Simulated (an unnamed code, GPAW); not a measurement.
# A 6-layer slab of Nb(110): converging a work function, part 2 of 3

Aim: the settings at which the work function of a 6-layer slab of Nb(110) stops moving.

GPAW 26.7.0 and the unnamed code; unnamed-code plane waves; slab in vacuum with a dipole correction, relaxation (the session's first sound run).

So far, upper work function (eV): step 2 (relaxation) 4.51.

### Step 3. The slab's potential

With the geometry fixed, the planar mean of the potential gives the vacuum level on each side.

This step: GPAW, PAW setups; slab in vacuum (GPAW 26.7.0).

Contents of run.py:

```python
import json
import numpy as np
from ase import Atoms
from gpaw import GPAW, PW

slab = Atoms(
    ['Nb', 'Nb', 'Nb', 'Nb', 'Nb', 'Nb'],
    positions=[
        [0.00000, 0.00000, 7.00000],
        [2.33345, 0.00000, 9.33345],
        [0.00000, 0.00000, 11.66690],
        [2.33345, 0.00000, 14.01617],
        [0.00000, 0.00000, 16.37564],
        [2.33345, 0.00000, 18.62961]],
    cell=[[2.33345, -1.65, 0.0], [2.33345, 1.65, 0.0], [0.0, 0.0, 25.66726]],
    pbc=[True, True, False])

slab.calc = GPAW(mode=PW(400), xc='PBE', kpts={'size': (12, 12, 1), 'gamma': True},
                 occupations={'name': 'fermi-dirac', 'width': 0.1}, nbands='160%',
                 convergence={'density': 1e-05}, maxiter=200,
                 poissonsolver={'dipolelayer': 'xy'},
                 symmetry={'tolerance': 1e-3}, txt='slab.txt')
result = {}
energy = slab.get_potential_energy()
fermi = slab.calc.get_fermi_level()
v = slab.calc.get_electrostatic_potential().mean((0, 1)) - fermi
n = slab.calc.get_pseudo_density().mean((0, 1))
L = slab.cell[2, 2]
z = np.arange(len(v)) * L / len(v)
low, high = slab.positions[:, 2].min(), slab.positions[:, 2].max()
below, above = np.interp([low - 4.8, high + 4.8], z, v)
slopes = [np.interp(x, z, np.gradient(v, z)) for x in (low - 4.8, high + 4.8)]
eps = np.array([[slab.calc.get_eigenvalues(k, s) for k in range(len(slab.calc.get_ibz_k_points()))]
                for s in range(slab.calc.get_number_of_spins())]) - fermi
top, bottom = eps[eps < 0].max(), eps[eps > 0].min()
dipole = slab.get_dipole_moment()[2]
print(f'energy {energy:.4f} eV, Fermi level {fermi:.4f} eV, dipole {dipole:.5f} e A')
print(f'potential 4.8 A off the faces, from the Fermi level: lower {below:.4f} eV, upper {above:.4f} eV')
print(f'slope of the potential there: lower {slopes[0]:.5f}, upper {slopes[1]:.5f} eV/A')
print(f'nearest levels on the mesh: {top:.4f} and {bottom:.4f} eV')
print('magnetic moment', round(slab.get_magnetic_moment(), 3))
result.update(energy=energy, fermi=fermi, dipole=dipole, below=below, above=above, slopes=slopes, edges=[top, bottom],
              z=z.tolist(), v=v.tolist(), n=n.tolist(), positions=slab.positions.tolist(),
              forces=slab.get_forces(apply_constraint=False).tolist(), moments=slab.get_magnetic_moments().tolist())
json.dump(result, open('result.json', 'w'))
```

Launch:

```sh
> OMP_NUM_THREADS=1 OPENBLAS_NUM_THREADS=1 python run.py
```

What it wrote:

```text
energy -60.0308 eV, Fermi level 4.3248 eV, dipole 0.00158 e A
potential 4.8 A off the faces, from the Fermi level: lower 4.5455 eV, upper 4.5084 eV
slope of the potential there: lower -0.00263, upper 0.00255 eV/A
nearest levels on the mesh: -0.0016 and 0.0021 eV
magnetic moment 0.0
```

Numbers from this step:

```
dipole along the normal                    : 0.001582 e·Å
levels nearest the Fermi level on the mesh : -0.001570, 0.002125 eV from the Fermi level
lower work function                        : 4.546 eV
```

The electrostatic potential energy of an electron (without an applied field's), less the Fermi level, planar mean oscillates, so the rows of the table below give means over windows of 2.35 Å about each position, cut where the curve ends. Its maxima inside the range that stand out by 2 % of the span (Å: eV): 8.1: -1.12, 10.5: -1.15, 12.8: -1.03, 15.2: -0.956, 17.5: -1.78. Its minima: 7.0: -25.0, 9.3: -25.0, 11.7: -25.0, 14.0: -25.0, 16.4: -25.0, 18.6: -25.2.

Electrostatic potential energy of an electron (without an applied field's), less the Fermi level, planar mean against z; means over each step:

```tsv
z (Å)	electrostatic potential energy of an electron (without an applied field's), less the Fermi level, planar mean (eV)
1.18	4.54
3.53	4.48
5.88	-4.84
8.23	-11.5
10.58	-11.5
12.93	-11.3
15.28	-11.2
17.63	-12.4
19.98	-2.17
22.33	4.47
24.68	4.51
```

The pseudo valence density, planar mean oscillates, so the rows of the table below give means over windows of 2.35 Å about each position, cut where the curve ends. Its maxima inside the range that stand out by 2 % of the span (Å: e/Å³): 7.1: 1.55, 9.4: 1.52, 11.8: 1.50, 14.1: 1.50, 16.5: 1.51, 18.6: 1.57. Its minima: 8.1: 0.263, 10.5: 0.258, 12.8: 0.253, 15.2: 0.251, 17.5: 0.287.

Table of pseudo valence density, planar mean by z; means over each step:

```tsv
z (Å)	pseudo valence density, planar mean (e/Å³)
1.18	8.6e-6
3.53	0.00192
5.88	0.389
8.23	0.729
10.58	0.729
12.93	0.719
15.28	0.712
17.63	0.777
19.98	0.252
22.33	0.00117
24.68	6.1e-6
```

Force by atom:

```tsv
atom	x (eV/Å)	y (eV/Å)	z (eV/Å)	size
Nb1	0.000	0.000	0.339	0.339
Nb2	0.000	0.000	-0.361	0.361
Nb3	0.000	0.000	0.056	0.056
Nb4	0.000	0.000	0.002	0.002
Nb5	0.000	0.000	0.009	0.009
Nb6	0.000	0.000	-0.045	0.045
```

The potential is flat to 0.003 eV/Å where it is read, so the vacuum is wide enough. The geometry is the other program's minimum; here the largest force on a free atom is 0.045 eV/Å.

### Step 4. Cutoff 200

The cutoff limits how sharply the smooth valence waves can vary, which tells mostly near the atoms.

run.py: that of step 3 with these lines changed.

```diff
@@ -17,3 +17,3 @@
 
-slab.calc = GPAW(mode=PW(400), xc='PBE', kpts={'size': (12, 12, 1), 'gamma': True},
+slab.calc = GPAW(mode=PW(200), xc='PBE', kpts={'size': (12, 12, 1), 'gamma': True},
                  occupations={'name': 'fermi-dirac', 'width': 0.1}, nbands='160%',
```

What it wrote:

```text
energy -57.2512 eV, Fermi level 4.3412 eV, dipole 0.00151 e A
potential 4.8 A off the faces, from the Fermi level: lower 4.5482 eV, upper 4.5108 eV
slope of the potential there: lower -0.00379, upper 0.00343 eV/A
nearest levels on the mesh: -0.0041 and 0.0035 eV
magnetic moment 0.0
```

The run finished. A setting was moved off its sound value on purpose, so it serves as a test and not as the result.

The fault put into the input: a cutoff under that of the base run: the energy of the cell lies 2.8 eV from the base value (ecut = 200).

The two runs compared:

```tsv
quantity	this run	sound run	difference
upper work function (eV)	4.5108	4.5084	0.00245
lower work function (eV)	4.5482	4.5455	0.00270
```

### Step 5. Cutoff 300

The cutoff limits how sharply the smooth valence waves can vary, which tells mostly near the atoms.

run.py: that of step 4 with these lines changed.

```diff
@@ -17,3 +17,3 @@
 
-slab.calc = GPAW(mode=PW(200), xc='PBE', kpts={'size': (12, 12, 1), 'gamma': True},
+slab.calc = GPAW(mode=PW(300), xc='PBE', kpts={'size': (12, 12, 1), 'gamma': True},
                  occupations={'name': 'fermi-dirac', 'width': 0.1}, nbands='160%',
```

What it wrote:

```text
energy -59.5713 eV, Fermi level 4.3283 eV, dipole 0.00162 e A
potential 4.8 A off the faces, from the Fermi level: lower 4.5485 eV, upper 4.5111 eV
slope of the potential there: lower -0.00268, upper 0.00279 eV/A
nearest levels on the mesh: -0.0017 and 0.0035 eV
magnetic moment 0.0
```

The run finished. A setting was moved off its sound value on purpose, so it serves as a test and not as the result.

The fault put into the input: a cutoff under that of the base run: the energy of the cell lies 0.46 eV from the base value (ecut = 300).

Side by side:

```tsv
quantity	this run	sound run	difference
upper work function (eV)	4.5111	4.5084	0.00272
lower work function (eV)	4.5485	4.5455	0.00294
```

### Step 6. Cutoff 700: ecut = 700

The cutoff limits how sharply the smooth valence waves can vary, which tells mostly near the atoms.

run.py: that of step 5 with these lines changed.

```diff
@@ -17,3 +17,3 @@
 
-slab.calc = GPAW(mode=PW(300), xc='PBE', kpts={'size': (12, 12, 1), 'gamma': True},
+slab.calc = GPAW(mode=PW(700), xc='PBE', kpts={'size': (12, 12, 1), 'gamma': True},
                  occupations={'name': 'fermi-dirac', 'width': 0.1}, nbands='160%',
```

What it wrote:

```text
energy -60.1153 eV, Fermi level 4.3246 eV, dipole 0.00159 e A
potential 4.8 A off the faces, from the Fermi level: lower 4.5454 eV, upper 4.5084 eV
slope of the potential there: lower -0.00260, upper 0.00257 eV/A
nearest levels on the mesh: -0.0020 and 0.0025 eV
magnetic moment 0.0
```

Numbers from this step:

| Property | Result |
| --- | --- |
| dipole along the normal | 0.001592 e·Å |
| levels nearest the Fermi level on the mesh | -0.001980, 0.002460 eV from the Fermi level |
| lower work function | 4.545 eV |

The electrostatic potential energy of an electron (without an applied field's), less the Fermi level, planar mean oscillates, so the rows of the table below give means over windows of 2.33 Å about each position, cut where the curve ends. Its maxima inside the range that stand out by 2 % of the span (Å: eV): 8.2: -1.08, 10.5: -1.14, 12.8: -1.03, 15.2: -0.981, 17.5: -1.75. Its minima: 7.0: -25.2, 9.3: -25.0, 11.6: -24.9, 14.0: -25.0, 16.4: -25.0, 18.6: -25.2.

Electrostatic potential energy of an electron (without an applied field's), less the Fermi level, planar mean against z; means over each step:

```tsv
z (Å)	electrostatic potential energy of an electron (without an applied field's), less the Fermi level, planar mean (eV)
1.17	4.54
3.50	4.49
5.83	-4.16
8.16	-11.4
10.48	-11.4
12.82	-11.2
15.14	-11.1
17.48	-12.3
19.80	-4.18
22.13	4.45
24.46	4.51
```

Pseudo valence density, planar mean against z:

```tsv
z (Å)	pseudo valence density, planar mean (e/Å³)
2.5	6.7e-5
3.0	2.1e-4
3.5	6.7e-4
4.0	0.00209
4.5	0.00639
5.0	0.0188
5.5	0.0523
6.0	0.168
6.5	0.671
7.0	1.53
7.5	0.683
8.0	0.283
8.5	0.339
9.0	1.02
9.5	1.38
10.0	0.466
10.5	0.262
11.0	0.468
11.5	1.37
12.0	1.02
12.5	0.337
13.0	0.270
13.5	0.653
14.0	1.53
14.5	0.715
15.0	0.280
15.5	0.318
16.0	0.927
16.5	1.45
17.0	0.513
17.5	0.288
18.0	0.513
18.5	1.43
19.0	0.940
19.5	0.240
20.0	0.0687
20.5	0.0245
21.0	0.00845
21.5	0.00277
22.0	9.0e-4
22.5	2.9e-4
23.0	9.0e-5
```

Force by atom:

```tsv
atom	x (eV/Å)	y (eV/Å)	z (eV/Å)	size
Nb1	0.000	0.000	0.340	0.340
Nb2	0.000	0.000	-0.361	0.361
Nb3	0.000	0.000	0.056	0.056
Nb4	0.000	0.000	0.002	0.002
Nb5	0.000	0.000	0.009	0.009
Nb6	0.000	0.000	-0.046	0.046
```

The upper face's work function is 4.508 eV, against 4.508 eV in the first plane-wave PBE run at this geometry.

### Step 7. K mesh 4×4

The mesh in the plane samples the bands: a metal's Fermi level needs it dense, and band edges must lie on it.

run.py: that of step 6 with these lines changed.

```diff
@@ -17,3 +17,3 @@
 
-slab.calc = GPAW(mode=PW(700), xc='PBE', kpts={'size': (12, 12, 1), 'gamma': True},
+slab.calc = GPAW(mode=PW(400), xc='PBE', kpts={'size': (4, 4, 1), 'gamma': True},
                  occupations={'name': 'fermi-dirac', 'width': 0.1}, nbands='160%',
```

What it wrote:

```text
energy -59.8235 eV, Fermi level 4.2724 eV, dipole -0.00026 e A
potential 4.8 A off the faces, from the Fermi level: lower 4.6204 eV, upper 4.6265 eV
slope of the potential there: lower -0.00248, upper 0.00250 eV/A
nearest levels on the mesh: -0.0465 and 0.0793 eV
magnetic moment 0.0
```

The run finished with changed settings (kpts = [4, 4]); it serves as a test.

Side by side:

```tsv
quantity	this run	sound run	difference
upper work function (eV)	4.6265	4.5084	0.118
lower work function (eV)	4.6204	4.5455	0.0749
```

One result that differs is the upper work function, 4.63 eV against 4.51 eV.

### Step 8. K mesh 7×7

The mesh in the plane samples the bands: a metal's Fermi level needs it dense, and band edges must lie on it.

run.py: that of step 7 with these lines changed.

```diff
@@ -17,3 +17,3 @@
 
-slab.calc = GPAW(mode=PW(400), xc='PBE', kpts={'size': (4, 4, 1), 'gamma': True},
+slab.calc = GPAW(mode=PW(400), xc='PBE', kpts={'size': (7, 7, 1), 'gamma': True},
                  occupations={'name': 'fermi-dirac', 'width': 0.1}, nbands='160%',
```

What it wrote:

```text
energy -60.0234 eV, Fermi level 4.3021 eV, dipole 0.00128 e A
potential 4.8 A off the faces, from the Fermi level: lower 4.5632 eV, upper 4.5330 eV
slope of the potential there: lower -0.00262, upper 0.00254 eV/A
nearest levels on the mesh: -0.0031 and 0.0344 eV
magnetic moment 0.0
```

The run finished with changed settings (kpts = [7, 7]); it serves as a test.

The two runs compared:

```tsv
quantity	this run	sound run	difference
upper work function (eV)	4.5330	4.5084	0.0247
lower work function (eV)	4.5632	4.5455	0.0176
```

### Step 9. K mesh 18×18: kpts = [18, 18]

The mesh in the plane samples the bands: a metal's Fermi level needs it dense, and band edges must lie on it.

run.py: that of step 8 with these lines changed.

```diff
@@ -17,3 +17,3 @@
 
-slab.calc = GPAW(mode=PW(400), xc='PBE', kpts={'size': (7, 7, 1), 'gamma': True},
+slab.calc = GPAW(mode=PW(400), xc='PBE', kpts={'size': (18, 18, 1), 'gamma': True},
                  occupations={'name': 'fermi-dirac', 'width': 0.1}, nbands='160%',
```

What it wrote:

```text
energy -60.0182 eV, Fermi level 4.3213 eV, dipole 0.00165 e A
potential 4.8 A off the faces, from the Fermi level: lower 4.5501 eV, upper 4.5113 eV
slope of the potential there: lower -0.00265, upper 0.00257 eV/A
nearest levels on the mesh: -0.0052 and 0.0007 eV
magnetic moment 0.0
```

Numbers from this step:

- dipole along the normal: 0.001651 e·Å
- levels nearest the Fermi level on the mesh: -0.005233, 6.57e-4 eV from the Fermi level
- upper work function: 4.511 eV
- lower work function: 4.550 eV

The upper face's work function is 4.511 eV, against 4.508 eV in the first plane-wave PBE run at this geometry.

### Step 10. Scheme Methfessel-Paxton of order 0 (Gaussian), smearing 0.1

Smearing changes the occupations near the Fermi level, and with them the level itself. Smearing helps the SCF of a metal converge, but it blurs occupations at band edges near the Fermi level.

run.py: that of step 9 with these lines changed.

```diff
@@ -17,4 +17,4 @@
 
-slab.calc = GPAW(mode=PW(400), xc='PBE', kpts={'size': (18, 18, 1), 'gamma': True},
-                 occupations={'name': 'fermi-dirac', 'width': 0.1}, nbands='160%',
+slab.calc = GPAW(mode=PW(400), xc='PBE', kpts={'size': (12, 12, 1), 'gamma': True},
+                 occupations={'name': 'methfessel-paxton', 'width': 0.1}, nbands='160%',
                  convergence={'density': 1e-05}, maxiter=200,
```

What it wrote:

```text
energy -60.0269 eV, Fermi level 4.3165 eV, dipole 0.00107 e A
potential 4.8 A off the faces, from the Fermi level: lower 4.5409 eV, upper 4.5159 eV
slope of the potential there: lower -0.00262, upper 0.00252 eV/A
nearest levels on the mesh: -0.0083 and 0.0009 eV
magnetic moment 0.0
```

This step gave:

```
dipole along the normal                    : 0.001067 e·Å
levels nearest the Fermi level on the mesh : -0.008326, 9.20e-4 eV from the Fermi level
upper work function                        : 4.516 eV
lower work function                        : 4.541 eV
```

The electrostatic potential energy of an electron (without an applied field's), less the Fermi level, planar mean by z:

```tsv
z (Å)	electrostatic potential energy of an electron (without an applied field's), less the Fermi level, planar mean (eV)
0.0	4.53
0.5	4.54
1.0	4.54
1.5	4.54
2.0	4.54
2.5	4.54
3.0	4.53
3.5	4.52
4.0	4.47
4.5	4.32
5.0	3.84
5.5	2.44
6.0	-1.54
6.5	-12.9
7.0	-25.0
7.5	-12.5
8.0	-1.79
8.5	-3.83
9.0	-18.1
9.5	-23.0
10.0	-7.47
10.5	-1.15
11.0	-7.34
11.5	-22.9
12.0	-18.1
12.5	-3.80
13.0	-1.65
13.5	-11.9
14.0	-24.9
14.5	-12.9
15.0	-1.84
15.5	-3.13
16.0	-16.7
16.5	-23.8
17.0	-8.56
17.5	-1.80
18.0	-8.59
18.5	-24.0
19.0	-17.3
19.5	-3.53
20.0	1.77
20.5	3.59
21.0	4.21
21.5	4.42
22.0	4.49
22.5	4.51
23.0	4.51
23.5	4.52
24.0	4.52
24.5	4.52
25.0	4.52
25.5	4.52
```

The upper face's work function is 4.516 eV, against 4.508 eV in the first plane-wave PBE run at this geometry.

### Step 11. All levels side by side

Results by setting:

```tsv
no.	run	upper work function (eV)	lower work function (eV)
1	pw	4.508	4.546
2	cutoff 700	4.508	4.545
3	k mesh 18×18	4.511	4.550
4	scheme Methfessel-Paxton of order 0 (Gaussian), smearing 0.1	4.516	4.541
```

(Part 2 of 3 ends here.)

[Logs are printed without paths, hosts, clocks, repeated set-up lines and the standing remarks that a program may print on its own settings, such as how far it seeks lower states.]

[Hosts, paths, dates, database ids (printed as entryN), source tags and the programs' standing remarks are cut or masked in the printed files.]
